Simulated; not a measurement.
Records of electronic-structure calculations.

### BaCuSi in the AlB2 type: electron–phonon coupling and resistivity

The structure is hexagonal, space group P-6m2 (No. 187). Conventional cell: a = 4.059 Å, b = 4.059 Å, c = 4.900 Å, α = 90.00°, β = 90.00°, γ = 120.00°. Nearest to Ba lie 6 Si at 3.39 Å and 6 Cu at 3.39 Å. Si has 3 Cu at 2.34 Å and 6 Ba at 3.39 Å nearest. Nearest to Cu lie 3 Si at 2.34 Å and 6 Ba at 3.39 Å. Farther neighbours are not listed.

```
method                                          : DFT LDA, scalar-relativistic, plane waves, PAW; PAW set soft_1
program                                         : unnamed code
settings of one run                             : cutoff 420 eV, 6×6×4 k-mesh, Methfessel-Paxton occupations, smearing width 0.2 eV, 18×18×12 scattering mesh, 3×3×2 q-mesh, PAW set soft 1
cost                                            : 8 runs, 21 min in all on 4 threads of Arm Neoverse V2, shared host (the runs of this entry)
notes                                           : The structure was built from a prototype and need not be the compound’s stable phase. The program’s warnings: eigensolver not converged. The resistivity is not converged: the component that moves most changes by 36 % between the two finest meshes at 300 K. The structure is a hand-built model. At 800 K the mean free path from ρℓ/ρ falls to about 1.2 nm in the direction where it is shortest, a few atomic spacings, where real metals begin to saturate below the Boltzmann values. In the run quoted no mode is imaginary at the wavevectors of the 3×3×2 mesh; [rest of the remark cut]
run                                             : LDA, q 3×3×2, k 6×6×4, scattering 18×18×12 (scattering mesh 18×18×12)
coupling constant λ                             : 0.528
log mean phonon energy ħω_log                   : 12.5 meV
states at the Fermi level                       : 1.21 states/eV/spin/cell
resistivity at 300 K                            : 25.6, 25.6, 227 μΩ cm (xx, yy, zz)
Drude plasma energy                             : 5.17, 5.17, 1.65 eV (xx, yy, zz)
resistivity times mean free path                : 11.2, 11.2, 64.3 × 10⁻¹⁶ Ω m² (xx, yy, zz)
Hall coefficient at 300 K                       : 25, 25, 39 (field along x, y, z) × 10⁻¹¹ m³/C
change between its two finest scattering meshes : λ 18 %, resistivity at 300 K 36 %
time of that run                                : 9.9 min
```

On the last rung that gave a resistivity at the base settings (q 3×3×2, k 6×6×4, scattering 18×18×12), BaCuSi in the AlB2 type has λ = 0.53 and a phonon-limited resistivity of 92.9 μΩ cm at 300 K.

[Logs are printed without paths, hosts, clocks, repeated set-up lines and the standing remarks that a program may print on its own settings, such as how far it seeks lower states.]

[Hosts, paths, dates, database ids (printed as entryN), source tags and the programs' standing remarks are cut or masked in the printed files.]
